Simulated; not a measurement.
# WO2 (2H monolayer): the G0W0 gap against the k mesh

Aim: the G0W0 gap of WO2 (2H monolayer) on a series of meshes, at fixed bands and cutoff.

Method: G0W0 on PBEsol, plane waves, PAW; PAW set soft_1.

## (1) The structure

The cell holds 3 atoms: 1 W and 2 O. Its edges and angles: a = 2.808 Å, b = 2.808 Å, c = 28.100 Å, α = 90.0°, β = 90.0°, γ = 120.0°. Vacuum lies along c.

The structure was relaxed with PBEsol. The runs that relaxed it are not among those shown. Spin-orbit coupling is left out unless a step names it. The Coulomb interaction is cut off across the vacuum.

## (2) The 3×3×1 mesh

Now the one-shot GW correction: screening in the RPA, then the self-energy of the levels asked for. This step takes PAW set soft_1 files.

input.yaml

```yaml
crystal:
  lattice:
    - [2.8079840141, 0.0, 0.0]
    - [-1.4039920071, 2.4317854897, 0.0]
    - [0.0, 0.0, 28.1]
  atoms:
    - { symbol: W, position: [0.3333333333, 0.6666666667, 0.5] }
    - { symbol: O, position: [0.6666666667, 0.3333333333, 0.543690874] }
    - { symbol: O, position: [0.6666666667, 0.3333333333, 0.456309126] }
  periodic: [true, true, false]
kpoints:
  mp_grid: { grid: [3, 3, 1] }
hamiltonian:
  xc: pbesol
  pseudopotentials: { kind: paw, paw: { folder: soft_1 }, xc_functional: pbe }
scf:
  occupations: { method: fixed }
gw:
  n_empty_bands: 172
  ecut_chi: 54.0
  qp_bands: [v2, c2]
  qp_kpoints: band_edges
  screening: { model: contour_deformation }
```

On the command line:

```console
> dft run input.yaml --threads 4 --pin off --max-ram 17510MiB --backend cpu --events-out ev --progress --plain --runs-dir out
```

Numbers of over 12 decimals in the logs are rounded to 6 here.

The log of the run:

```text
Engine: dft, aarch64-unknown-linux-gnu
Pseudopotentials: kind: paw
Pseudopotential: W, paw, valence charge 14, recommended cutoff 420 eV (normal), soft_1/W.paw
Pseudopotential: O, paw, valence charge 6, recommended cutoff 420 eV (normal), soft_1/O.paw
Functional definition: PBEsol
  exchange = pbesol_x
  correlation = pbesol_c
Crystal: 3 atoms, lattice volume = 191.878 Å³
Basis set: ecut = 420 eV, 3777 PW (Γ)
Bands: 17, of which v1, the nominal top of the filled ones, is band 13 counted from 1 (12 counted from 0)
Symmetry: 12 space group operations
Space group: P-6m2 (ITA 187), of the structure as read, at distance tolerance 5.8e-5 Å
k-points: 3 of 9 (time reversal used)
Non-local potential: W, projectors of the file, l = 0: 3, l = 1: 2, l = 2: 2, l = 3: 1
Non-local potential: O, projectors of the file, l = 0: 2, l = 1: 2, l = 2: 1
PAW form: soft (Blöchl's): semilocal exchange-correlation on the pseudo side does not see the compensation charge
PAW frozen core: W, regenerated for the run's functional, and the local potential with it (the file was generated under x = pbe(κ = 0.804, μ = 0.219515), c = pbe(β = 0.066725))
PAW frozen core: O, regenerated for the run's functional, and the local potential with it (the file was generated under x = pbe(κ = 0.804, μ = 0.219515), c = pbe(β = 0.066725))
PAW one-centre angular grid: W, 590 points (default); XC on 64 Gauss nodes
PAW one-centre angular grid: O, 110 points (default); XC on 64 Gauss nodes
Initial density: superposition of atomic densities (neutral atoms: chi_scale 0, normalization atom)
Initial wavefunctions: pseudopotential atomic-orbital guess
Functional: x = pbesol(κ = 0.804, μ = 0.123457), c = pbesol(β = 0.046)
SCF iter   1: F=—  HF=-11382.238331 eV  |F-HF|=—  |Δ(HF+E_count)|=         —  Δρ=6.71e-2  dr2=9.29e0  ethr=3.10e-3  ⟨swp⟩=7.0  Hψ=350  notcnv=0  defer=3
preconditioner: auto → none  [insulator: Δε(μ)=1.940 eV  Ē_g=13.443 eV  n_scr=16 (ndim 8)  ℏωp=11.4 eV  f_vac=0.795  ε∞_Penn≈1.7]
SCF iter   2: F=—  HF=-11382.713423 eV  |F-HF|=—  |Δ(HF+E_count)|=   4.75e-1  Δρ=8.24e-2  dr2=1.50e1  ethr=3.10e-3  ⟨swp⟩=6.3  Hψ=241  notcnv=0  defer=4
SCF iter   3: F=—  HF=-11380.144333 eV  |F-HF|=—  |Δ(HF+E_count)|=    2.57e0  Δρ=1.55e-2  dr2=1.65e-1  ethr=3.10e-3  ⟨swp⟩=5.0  Hψ=185  notcnv=0  defer=5
SCF iter   4: F=—  HF=-11380.128626 eV  |F-HF|=—  |Δ(HF+E_count)|=   1.57e-2  Δρ=6.15e-3  dr2=5.20e-2  ethr=6.36e-4  ⟨swp⟩=3.7  Hψ=132  notcnv=0  defer=6
SCF iter   5: F=—  HF=-11380.120280 eV  |F-HF|=—  |Δ(HF+E_count)|=   8.35e-3  Δρ=1.26e-3  dr2=3.93e-3  ethr=2.00e-4  ⟨swp⟩=3.3  Hψ=92  notcnv=0  defer=6
SCF iter   6: F=—  HF=-11380.119876 eV  |F-HF|=—  |Δ(HF+E_count)|=   4.04e-4  Δρ=4.21e-4  dr2=2.27e-4  ethr=1.51e-5  ⟨swp⟩=3.3  Hψ=122  notcnv=0  defer=6
SCF iter   7: F=—  HF=-11380.119825 eV  |F-HF|=—  |Δ(HF+E_count)|=   5.08e-5  Δρ=5.40e-5  dr2=5.17e-6  ethr=8.72e-7  ⟨swp⟩=4.0  Hψ=130  notcnv=0  defer=6
SCF iter   8: F=—  HF=-11380.119825 eV  |F-HF|=—  |Δ(HF+E_count)|=   3.58e-7  Δρ=2.77e-5  dr2=1.50e-6  ethr=1.99e-8  ⟨swp⟩=4.3  Hψ=108  notcnv=0  defer=6
SCF iter   9: F=-11380.119824 eV  HF=-11380.119824 eV  |F-HF|=4.11e-8  |Δ(HF+E_count)|=   3.70e-7  Δρ=5.12e-6  dr2=4.72e-8  ethr=3.85e-10  ⟨swp⟩=10.3  Hψ=316  notcnv=0
SCF 1 converged in 9 iterations: F = -11380.119824 eV  dr2 = 4.72e-8
[...]
NSCF: frozen V_eff on 3 k-points
G₀W₀ screening: q 1/3
[... further progress lines ...]
NSCF: frozen V_eff on 1 k-points
SCF converged after 9 iterations
Free energy (F): -11380.119824 eV
Harris-Foulkes:  -11380.119824 eV  (|F-HF|=4.11e-8)
Internal energy: -11380.119824 eV  (E = F + TS)
E sigma→0 (E₀):  -11380.119824 eV
Fermi energy:    -6.375538 eV
--- Per-component energies (eV) ---
  E_band       = -706.335876
  E_kinetic    = 757.433725
  E_local      = -54343.415789  (includes V_loc(G=0)·N_el)
  E_nonlocal   = 81.855089
  E_hartree    = 26729.476614
  E_xc         = -406.899721
  E_vxc        = -411.958410  (∫ρ·V_xc dr)
  E_paw        = -8763.930938  (= ΣΔE_a)
  E_vpaw       = -249.199600  (= ΣTr[D̂ρ^β])
  E_aug_tail   = 0.001697  (compensation charges beyond the density's cutoff)
  E_ewald      = 24565.067065
  E_core_change = 0.292434  (= ΣΔE_core)
  E_smearing   = -0.000000  (= −TS)
  E_closure    = 0.000000  (closes the sum)
  Σ components = -11380.119824   (vs F -11380.119824, Δ=0.00e0)
--- Band table (eV) ---
  k-point 0: bands = [... 9 lower, -11.0033, -11.0033, -10.0150, -6.3755, -4.4109, -4.4109, -3.4499, -3.3847]
  k-point 1: bands = [... 9 lower, -12.3018, -10.9205, -9.8707, -8.3320, -3.3972, -3.2630, -3.0473, -1.5390]
  k-point 2: bands = [... 9 lower, -12.2431, -10.9287, -10.3899, -7.9846, -4.9473, -1.7782, -1.6364, -1.1867]
--- G₀W₀: contour deformation, 7 samples at zero and on the imaginary axis and 1 off it, 9 q-points, 172 empty bands' worth ---
  eigenvalues of the whole cell's RPA ε∞ on this k-mesh (on a slab, of 1 + 4πα/V) = 1.1181, 3.6873, 3.6873; static W/v taken at q = 0 is 0.483929
  gw.qp_kpoints: band_edges: 3 of 3 stored k-points solved, in 1 pass; an edge of the gap read off the rows below is read off those points alone
    ik  band        ε_KS         Σx   Σc(E_QP)       V_xc       Z   E_QP_lin       E_QP  E_QP is
     0    12    -10.0150   -25.2458     5.3623   -19.6203  0.6895   -10.2810   -10.2782  root
     0    13     -6.3755   -22.6760     2.3276   -20.4721  0.7208    -6.2523    -6.2519  root
     0    14     -4.4109   -17.8531    -3.6816   -22.5595  0.7169    -3.3346    -3.3861  root
     0    15     -4.4109   -17.8531    -3.6816   -22.5595  0.7169    -3.3346    -3.3861  root
     1    12     -9.8707   -26.1870     5.3110   -20.6909  0.6904   -10.0575   -10.0558  root
     1    13     -8.3320   -22.1487     2.4459   -19.7605  0.7160    -8.2744    -8.2743  root
     1    14     -3.3972   -17.5139    -4.6107   -23.1886  0.7126    -2.2663    -2.3331  root
     1    15     -3.2630   -17.6814    -4.2023   -22.8649  0.7036    -2.2234    -2.2818  root
     2    12    -10.3899   -26.6051     5.4425   -20.9673  0.6789   -10.5869   -10.5853  root
     2    13     -7.9846   -22.5162     2.2134   -20.4670  0.7212    -7.8211    -7.8203  root
     2    14     -4.9473   -16.7817    -4.0860   -21.8532  0.7196    -3.9092    -3.9618  root
     2    15     -1.7782   -17.2052    -5.7597   -24.0743  0.6285    -0.6689    -0.6689  root
```

The job ended after 15 s (4 threads of Arm Neoverse N1, shared host; peak memory 0.85 GiB).

This step gave:

| Property | Result |
| --- | --- |
| bands summed | 185 |
| plane waves in the screening matrix | 183 |
| q-points in the mesh | 9 |
| G0W0 gap on the mesh | 2.290 eV |
| k of the valence top | 0, 0, 0 |
| k of the conduction bottom | 0.3333, 0.3333, 0 |
| starting gap on the mesh | 1.428 eV |
| Z at the valence top | 0.7208 |
| Z at the conduction bottom | 0.7196 |
| least direct G0W0 gap on the computed points | 2.866 eV |

The gap on the mesh goes from 1.43 eV to 2.29 eV, a correction of +0.86 eV. Between the two edge states, bare exchange in place of the xc potential would open the gap by 7.28 eV, and correlation takes back 6.41 eV.

## (3) The 6×6×1 mesh

Only the mesh changes. It samples the long-range screening, which converges on its own terms.

input.yaml, as its differences from that of step 2:

```diff
@@ -11,3 +11,3 @@
 kpoints:
-  mp_grid: { grid: [3, 3, 1] }
+  mp_grid: { grid: [6, 6, 1] }
 hamiltonian:
```

The log of the run:

```text
[...]
Crystal: 3 atoms, lattice volume = 191.878 Å³
Basis set: ecut = 420 eV, 3777 PW (Γ)
Bands: 17, of which v1, the nominal top of the filled ones, is band 13 counted from 1 (12 counted from 0)
[... 1 set-up line as in the run before ...]
[...]
k-points: 7 of 36 (time reversal used)
[...]
SCF iter   1: F=—  HF=-11382.342935 eV  |F-HF|=—  |Δ(HF+E_count)|=         —  Δρ=6.68e-2  dr2=9.21e0  ethr=3.10e-3  ⟨swp⟩=7.9  Hψ=827  notcnv=0  defer=10
[...]
SCF iter   9: F=-11380.222976 eV  HF=-11380.222976 eV  |F-HF|=1.97e-8  |Δ(HF+E_count)|=   8.20e-8  Δρ=4.27e-6  dr2=2.39e-8  ethr=3.85e-10  ⟨swp⟩=11.3  Hψ=634  notcnv=0
SCF 1 converged in 9 iterations: F = -11380.222976 eV  dr2 = 2.39e-8
[...]
NSCF: frozen V_eff on 7 k-points
G₀W₀ screening: q 1/7
[... further progress lines ...]
SCF converged after 9 iterations
Free energy (F): -11380.222976 eV
[...]
0    12     -9.9482   -25.0729     5.0808   -19.5960  0.7066   -10.3501   -10.3442  root
     0    13     -6.3166   -21.9551     1.5510   -20.4292  0.7501    -6.2916    -6.2916  root
     0    14     -4.3549   -18.2066    -3.1369   -22.5692  0.7422    -3.0743    -3.1291  root
     0    15     -4.3549   -18.2066    -3.1369   -22.5692  0.7422    -3.0743    -3.1291  root
     1    12     -9.6118   -25.8758     5.0004   -20.5448  0.7128    -9.9460    -9.9424  root
     1    13     -7.2300   -22.7649     1.9511   -20.8097  0.7438    -7.2341    -7.2341  root
     1    14     -4.1885   -17.9312    -3.4144   -22.5755  0.7440    -2.9021    -2.9587  root
     1    15     -3.8694   -17.3236    -3.4522   -21.9422  0.7402    -2.6505    -2.7030  root
[...]
6    12    -10.3161   -26.6525     5.3345   -20.9560  0.6929   -10.6830   -10.6781  root
     6    13     -7.9494   -22.0520     1.6228   -20.4730  0.7511    -7.9056    -7.9055  root
     6    14     -4.8825   -17.3664    -3.3466   -21.8656  0.7556    -3.6848    -3.7299  root
     6    15     -1.7226   -17.1611    -5.6416   -24.0686  0.6995    -0.3711    -0.4565  root
[key lines of the parts left out:]
Fermi energy:    -6.316614 eV
```

It took 54 s on 4 threads; peak memory 1.1 GiB; 3.1 min of CPU time.

Numbers from this step:

* bands summed: 185
* plane waves in the screening matrix: 183
* q-points in the mesh: 36
* G0W0 gap on the mesh: 2.562 eV
* k of the valence top: 0, 0, 0
* k of the conduction bottom: 0.3333, 0.3333, 0
* starting gap on the mesh: 1.434 eV
* Z at the valence top: 0.7501
* Z at the conduction bottom: 0.7556
* least direct G0W0 gap on the computed points: 3.162 eV

Against the run with 3×3×1 mesh, 172 empty bands, screening to 54 eV, PAW set soft_1 files, the gap moves by +0.27 eV.

## (4) The 9×9×1 mesh

input.yaml, as its differences from that of step 3:

```diff
@@ -11,3 +11,3 @@
 kpoints:
-  mp_grid: { grid: [6, 6, 1] }
+  mp_grid: { grid: [9, 9, 1] }
 hamiltonian:
```

The log of the run:

```text
[...]
Crystal: 3 atoms, lattice volume = 191.878 Å³
Basis set: ecut = 420 eV, 3777 PW (Γ)
Bands: 17, of which v1, the nominal top of the filled ones, is band 13 counted from 1 (12 counted from 0)
[... 1 set-up line as in the run before ...]
[...]
k-points: 12 of 81 (time reversal used)
[...]
1    15     -4.1173   -17.4370    -3.2754   -21.9056  0.7457    -2.8780    -2.9241  root
[...]
11    12    -10.3143   -26.6616     5.3317   -20.9560  0.6938   -10.6933   -10.6882  root
    11    13     -7.9497   -21.9696     1.5442   -20.4730  0.7549    -7.9020    -7.9020  root
    11    14     -4.8810   -17.4532    -3.2470   -21.8657  0.7605    -3.6776    -3.7154  root
    11    15     -1.7214   -17.1614    -5.6310   -24.0685  0.7048    -0.3559    -0.4453  root
[key lines of the parts left out:]
SCF converged after 9 iterations
Free energy (F): -11380.222965 eV
Fermi energy:    -6.315448 eV
```

It took 2.6 min on 4 threads; peak memory 1.1 GiB; 9.6 min of CPU time.

This step gave:

| Property | Result |
| --- | --- |
| bands summed | 185 |
| plane waves in the screening matrix | 183 |
| G0W0 gap on the mesh | 2.570 eV |
| k of the valence top | 0, 0, 0 |
| k of the conduction bottom | 0.3333, 0.3333, 0 |
| starting gap on the mesh | 1.434 eV |
| least direct G0W0 gap on the computed points | 3.173 eV |

Against the run with 6×6×1 mesh, 172 empty bands, screening to 54 eV, PAW set soft_1 files, the gap moves by +0.009 eV.

## (5) The meshes together

Times are wall times on 4 threads of Arm Neoverse N1, shared host, good to a factor of about two.

| mesh | points | irreducible | start (eV) | G0W0 (eV) | shift (eV) | mean of 1 + 4πα/V (set by the cell height) | time |
| --- | --- | --- | --- | --- | --- | --- | --- |
| 3×3×1 | 9 | 3 | 1.428 | 2.290 | +0.862 | 2.83 | 15 s |
| 6×6×1 | 36 | 7 | 1.434 | 2.562 | +1.128 | 2.27 | 54 s |
| 9×9×1 | 81 | 12 | 1.434 | 2.570 | +1.136 | 2.24 | 2.6 min |

## (6) Outcome

| Quantity | Value |
| --- | --- |
| 3×3×1 | 2.290 eV (shift +0.862) |
| 6×6×1 | 2.562 eV (shift +1.128) |
| 9×9×1 | 2.570 eV (shift +1.136) |
| settings | PBEsol start, 172 empty bands, 54 eV |

What this shows: The shift is +0.86 eV on 3×3×1 and +1.14 eV on 9×9×1; the last step moves it by +0.008 eV. The mean of 1 + 4πα/V (set by the cell height) ranges from 2.24 to 2.83 and ends at 2.24; the coarsest mesh overstates it. From 9 to 81 points the time grows 10-fold. Bands and cutoff are modest here, so the values stand off the basis limit. The mesh in the plane is coarse for a sheet; gap and any exciton binding can still move on denser ones. The many-body steps are scalar-relativistic: spin-orbit coupling is not in them.

[Paths, hosts, dates, memory and timing lines, banners, echoed tables and standing remarks are left out of the program output.]

[Logs are printed without paths, hosts, clocks, repeated set-up lines and the standing remarks that a program may print on its own settings, such as how far it seeks lower states.]

[Runs of the session that timed out or met a known fault of the program may be left out.]

[Cells called generated may have been cut or substituted from an entry of the Crystallography Open Database or the Materials Project.]

[Hosts, paths, dates, database ids (printed as entryN), source tags and the programs' standing remarks are cut or masked in the printed files.]
